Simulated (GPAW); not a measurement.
# Work function of Si/Rh(100) at several levels, part 2 of 2

Aim: the work function of both faces of Si/Rh(100), and its spread over functionals and bases.

GPAW 26.7.0; GPAW, PAW setups; slab in vacuum, relaxation (the session's first sound run).

So far, upper work function (eV): step 2 (relaxation, PBE, GPAW) 4.76; step 5 (OptPBE vdW: xc = "optPBE-vdW", GPAW, PAW setups, GPAW) 4.88; step 6 (self-consistent run: xc = "RPBE") 4.68; step 7 (self-consistent run: xc = "LDA") 4.94; step 8 (self-consistent run: xc = "vdW-DF2", GPAW, PAW setups, GPAW) 4.91.

## 9. Real-space grid: mode = "fd"

A real-space grid is a second complete basis, so it checks the plane-wave result.

Input file run.py:

```python
import json
import numpy as np
from ase import Atoms
from gpaw import GPAW

slab = Atoms(
    ['Rh', 'Rh', 'Rh', 'Rh', 'Si'],
    positions=[
        [1.34350, 1.34350, 8.00000],
        [0.00000, 0.00000, 9.90000],
        [1.34350, 1.34350, 11.84292],
        [-0.00000, -0.00000, 13.77709],
        [0.00000, -0.00000, 16.09436]],
    cell=[[2.68701, 0.0, 0.0], [0.0, 2.68701, 0.0], [0.0, 0.0, 24.3565]],
    pbc=[True, True, False])

slab.calc = GPAW(mode='fd', h=0.18, xc='PBE', kpts={'size': (12, 12, 1), 'gamma': True},
                 occupations={'name': 'fermi-dirac', 'width': 0.1}, nbands='200%',
                 convergence={'density': 1e-05}, maxiter=200,
                 poissonsolver={'dipolelayer': 'xy'},
                 symmetry={'tolerance': 1e-3}, txt='slab.txt')
result = {}
energy = slab.get_potential_energy()
fermi = slab.calc.get_fermi_level()
v = slab.calc.get_electrostatic_potential().mean((0, 1)) - fermi
n = slab.calc.get_pseudo_density().mean((0, 1))
L = slab.cell[2, 2]
z = np.arange(len(v)) * L / len(v)
low, high = slab.positions[:, 2].min(), slab.positions[:, 2].max()
below, above = np.interp([low - 5.8, high + 5.8], z, v)
slopes = [np.interp(x, z, np.gradient(v, z)) for x in (low - 5.8, high + 5.8)]
eps = np.array([[slab.calc.get_eigenvalues(k, s) for k in range(len(slab.calc.get_ibz_k_points()))]
                for s in range(slab.calc.get_number_of_spins())]) - fermi
top, bottom = eps[eps < 0].max(), eps[eps > 0].min()
dipole = slab.get_dipole_moment()[2]
print(f'energy {energy:.4f} eV, Fermi level {fermi:.4f} eV, dipole {dipole:.5f} e A')
print(f'potential 5.8 A off the faces, from the Fermi level: lower {below:.4f} eV, upper {above:.4f} eV')
print(f'slope of the potential there: lower {slopes[0]:.5f}, upper {slopes[1]:.5f} eV/A')
print(f'nearest levels on the mesh: {top:.4f} and {bottom:.4f} eV')
print('magnetic moment', round(slab.get_magnetic_moment(), 3))
result.update(energy=energy, fermi=fermi, dipole=dipole, below=below, above=above, slopes=slopes, edges=[top, bottom],
              z=z.tolist(), v=v.tolist(), n=n.tolist(), positions=slab.positions.tolist(),
              forces=slab.get_forces(apply_constraint=False).tolist(), moments=slab.get_magnetic_moments().tolist())
json.dump(result, open('result.json', 'w'))
```

Run with:

```console
$ OMP_NUM_THREADS=1 OPENBLAS_NUM_THREADS=1 python run.py
```

The program printed:

```text
energy -32.8934 eV, Fermi level -4.8991 eV, dipole 0.01141 e A
potential 5.8 A off the faces, from the Fermi level: lower 5.0421 eV, upper 4.7560 eV
slope of the potential there: lower -0.00004, upper 0.00001 eV/A
nearest levels on the mesh: -0.0012 and 0.0257 eV
magnetic moment 0.0
```

Elapsed: 22 min, on 1 thread of Arm Neoverse V2, shared host; peak memory 1.6 GiB.

Numbers from this step:

| Item | Value |
| --- | --- |
| dipole along the normal | 0.01141 e·Å |
| levels nearest the Fermi level on the mesh | -0.001233, 0.02567 eV from the Fermi level |
| upper work function | 4.756 eV |
| lower work function | 5.042 eV |

The electrostatic potential energy of an electron (without an applied field's), less the Fermi level, planar mean oscillates, so the rows of the table below give means over windows of 1.97 Å about each position, cut where the curve ends. Its maxima inside the range that stand out by 2 % of the span (Å: eV): 9.0: -2.79, 10.8: -2.59, 12.8: -2.66, 15.0: 1.15. Its minima: 8.0: -21.6, 9.9: -22.0, 11.8: -22.0, 13.8: -21.8, 16.1: -17.9.

The electrostatic potential energy of an electron (without an applied field's), less the Fermi level, planar mean by z; means over each step:

```csv
z (Å),"electrostatic potential energy of an electron (without an applied field's), less the Fermi level, planar mean (eV)"
0.98,5.04
2.96,5.04
4.93,5.00
6.90,-1.72
8.87,-11.9
10.84,-11.6
12.80,-11.6
14.78,-6.39
16.75,-5.85
18.71,4.64
20.69,4.76
22.66,4.76
```

The upper face's work function is 4.756 eV, against 4.756 eV in the first plane-wave PBE run at this geometry.

## 10. Atomic orbitals: mode = "lcao"

Atom-centred orbitals end a few angstrom from the surface, which tests how much the density's tail matters.

run.py, as its differences from that of step 9:

```diff
@@ -16,4 +16,4 @@
 
-slab.calc = GPAW(mode='fd', h=0.18, xc='PBE', kpts={'size': (12, 12, 1), 'gamma': True},
-                 occupations={'name': 'fermi-dirac', 'width': 0.1}, nbands='200%',
+slab.calc = GPAW(mode='lcao', basis='dzp', h=0.18, xc='PBE', kpts={'size': (12, 12, 1), 'gamma': True},
+                 occupations={'name': 'fermi-dirac', 'width': 0.1}, nbands='120%',
                  convergence={'density': 1e-05}, maxiter=200,
```

The program printed:

```text
energy -31.3403 eV, Fermi level -4.8816 eV, dipole 0.01402 e A
potential 5.8 A off the faces, from the Fermi level: lower 5.0573 eV, upper 4.7059 eV
slope of the potential there: lower -0.00002, upper -0.00000 eV/A
nearest levels on the mesh: -0.0109 and 0.0185 eV
magnetic moment 0.0
```

Run time: 39 min. Hardware: 1 thread; peak memory 0.46 GiB.

Numbers from this step:

- dipole along the normal: 0.01402 e·Å
- levels nearest the Fermi level on the mesh: -0.01087, 0.01849 eV from the Fermi level
- upper work function: 4.706 eV
- lower work function: 5.057 eV

The electrostatic potential energy of an electron (without an applied field's), less the Fermi level, planar mean oscillates, so the rows of the table below give means over windows of 1.97 Å about each position, cut where the curve ends. Its maxima inside the range that stand out by 2 % of the span (Å: eV): 9.0: -2.78, 10.8: -2.53, 12.8: -2.62, 15.0: 1.12. Its minima: 8.0: -21.6, 9.9: -22.0, 11.8: -22.0, 13.8: -21.8, 16.1: -17.9.

Table of electrostatic potential energy of an electron (without an applied field's), less the Fermi level, planar mean by z; means over each step:

```csv
z (Å),"electrostatic potential energy of an electron (without an applied field's), less the Fermi level, planar mean (eV)"
0.98,5.05
2.96,5.06
4.93,5.01
6.90,-1.66
8.87,-11.9
10.84,-11.6
12.80,-11.6
14.78,-6.39
16.75,-5.87
18.71,4.62
20.69,4.71
22.66,4.71
```

The upper face's work function is 4.706 eV, against 4.756 eV in the first plane-wave PBE run at this geometry.

## 11. The ladder

Times are for 1 thread of Arm Neoverse V2, shared host. The series side by side:

```csv
no.,run,upper work function (eV),lower work function (eV),time,memory (GiB)
1,pw,4.756,5.043,3 min,0.28
2,revPBE,4.683,4.889,3.4 min,0.28
3,optPBE vdW,4.878,5.215,3.7 min,0.4
4,RPBE,4.682,4.866,3.5 min,0.28
5,LDA,4.935,5.423,3 min,0.28
6,vdW DF2,4.912,5.385,3.6 min,0.4
7,fd,4.756,5.042,22 min,1.6
8,lcao,4.706,5.057,39 min,0.46
```

## 12. Side by side

Results and costs are gathered.

This step: comparison of work functions, dipole and cost (GPAW 26.7.0).

Ladder, by row:

```csv
step,code,"work function, upper (eV)","work function, lower (eV)",dipole (e Å),wall time (s),peak memory (GiB),threads
pw,GPAW,4.756,5.043,0.01141,178.6,0.28,1
revPBE,GPAW,4.683,4.889,0.008191,203.7,0.28,1
optPBE-vdW,GPAW,4.878,5.215,0.01343,221,0.4,1
RPBE,GPAW,4.682,4.866,0.007286,208.1,0.28,1
LDA,GPAW,4.935,5.423,0.01944,181.3,0.28,1
vdW-DF2,GPAW,4.912,5.385,0.01885,216.1,0.4,1
fd,GPAW,4.756,5.042,0.01141,1318,1.56,1
lcao,GPAW,4.706,5.057,0.01402,2324,0.46,1
```

## 13. A changed run

One more run, with changed settings.

This step: GPAW, PAW setups; slab in vacuum (GPAW 26.7.0).

run.py, as its differences from that of step 10:

```diff
@@ -3,3 +3,3 @@
 from ase import Atoms
-from gpaw import GPAW
+from gpaw import GPAW, PW
 
@@ -16,5 +16,5 @@
 
-slab.calc = GPAW(mode='lcao', basis='dzp', h=0.18, xc='PBE', kpts={'size': (12, 12, 1), 'gamma': True},
-                 occupations={'name': 'fermi-dirac', 'width': 0.1}, nbands='120%',
-                 convergence={'density': 1e-05}, maxiter=200,
+slab.calc = GPAW(mode=PW(400), xc='PBE', kpts={'size': (12, 12, 1), 'gamma': True},
+                 occupations={'name': 'fermi-dirac', 'width': 0.1}, nbands='200%',
+                 convergence={'density': 1e-05}, maxiter=100,
                  poissonsolver={'dipolelayer': 'xy'},
@@ -29,4 +29,4 @@
 low, high = slab.positions[:, 2].min(), slab.positions[:, 2].max()
-below, above = np.interp([low - 5.8, high + 5.8], z, v)
-slopes = [np.interp(x, z, np.gradient(v, z)) for x in (low - 5.8, high + 5.8)]
+below, above = np.interp([low - 1.0, high + 1.0], z, v)
+slopes = [np.interp(x, z, np.gradient(v, z)) for x in (low - 1.0, high + 1.0)]
 eps = np.array([[slab.calc.get_eigenvalues(k, s) for k in range(len(slab.calc.get_ibz_k_points()))]
@@ -36,3 +36,3 @@
 print(f'energy {energy:.4f} eV, Fermi level {fermi:.4f} eV, dipole {dipole:.5f} e A')
-print(f'potential 5.8 A off the faces, from the Fermi level: lower {below:.4f} eV, upper {above:.4f} eV')
+print(f'potential 1.0 A off the faces, from the Fermi level: lower {below:.4f} eV, upper {above:.4f} eV')
 print(f'slope of the potential there: lower {slopes[0]:.5f}, upper {slopes[1]:.5f} eV/A')
```

The program printed:

```text
energy -32.7049 eV, Fermi level 1.4665 eV, dipole 0.01141 e A
potential 1.0 A off the faces, from the Fermi level: lower 1.0981 eV, upper 1.0855 eV
slope of the potential there: lower -10.77016, upper 9.77008 eV/A
nearest levels on the mesh: -0.0012 and 0.0261 eV
magnetic moment 0.0
```

It took 3 min on 1 thread; peak memory 0.28 GiB.

The run finished. A setting was moved off its sound value on purpose, so it serves as a test and not as the result.

The fault put into the input: the potential probed 1 A off the face (probe = 1.0).

## 14. Outcome

| Property | Result |
| --- | --- |
| work function, upper and lower face | 4.756 and 5.043 eV |
| dipole along the normal | 0.0114 e Å |

In words: With plane waves and PBE the work function is 4.76 eV on the upper face and 5.04 eV on the lower. The two faces differ by 0.29 eV, the step that the slab's dipole makes (e p/(ε0 A) gives 0.29 eV), so the dipole layer is needed. Over the sound runs of the table the upper face's work function spans 4.682 (RPBE) to 4.935 eV (LDA). The cell of 7.22 Å² holds one Si, started on one chosen site; other sites and coverages weren't tried. The in-plane lattice was kept as typed, which isn't the functional's own and leaves some strain; spin-orbit coupling and temperature are left out.

[Logs are printed without paths, hosts, clocks, repeated set-up lines and the standing remarks that a program may print on its own settings, such as how far it seeks lower states.]

[Hosts, paths, dates, database ids (printed as entryN), source tags and the programs' standing remarks are cut or masked in the printed files.]
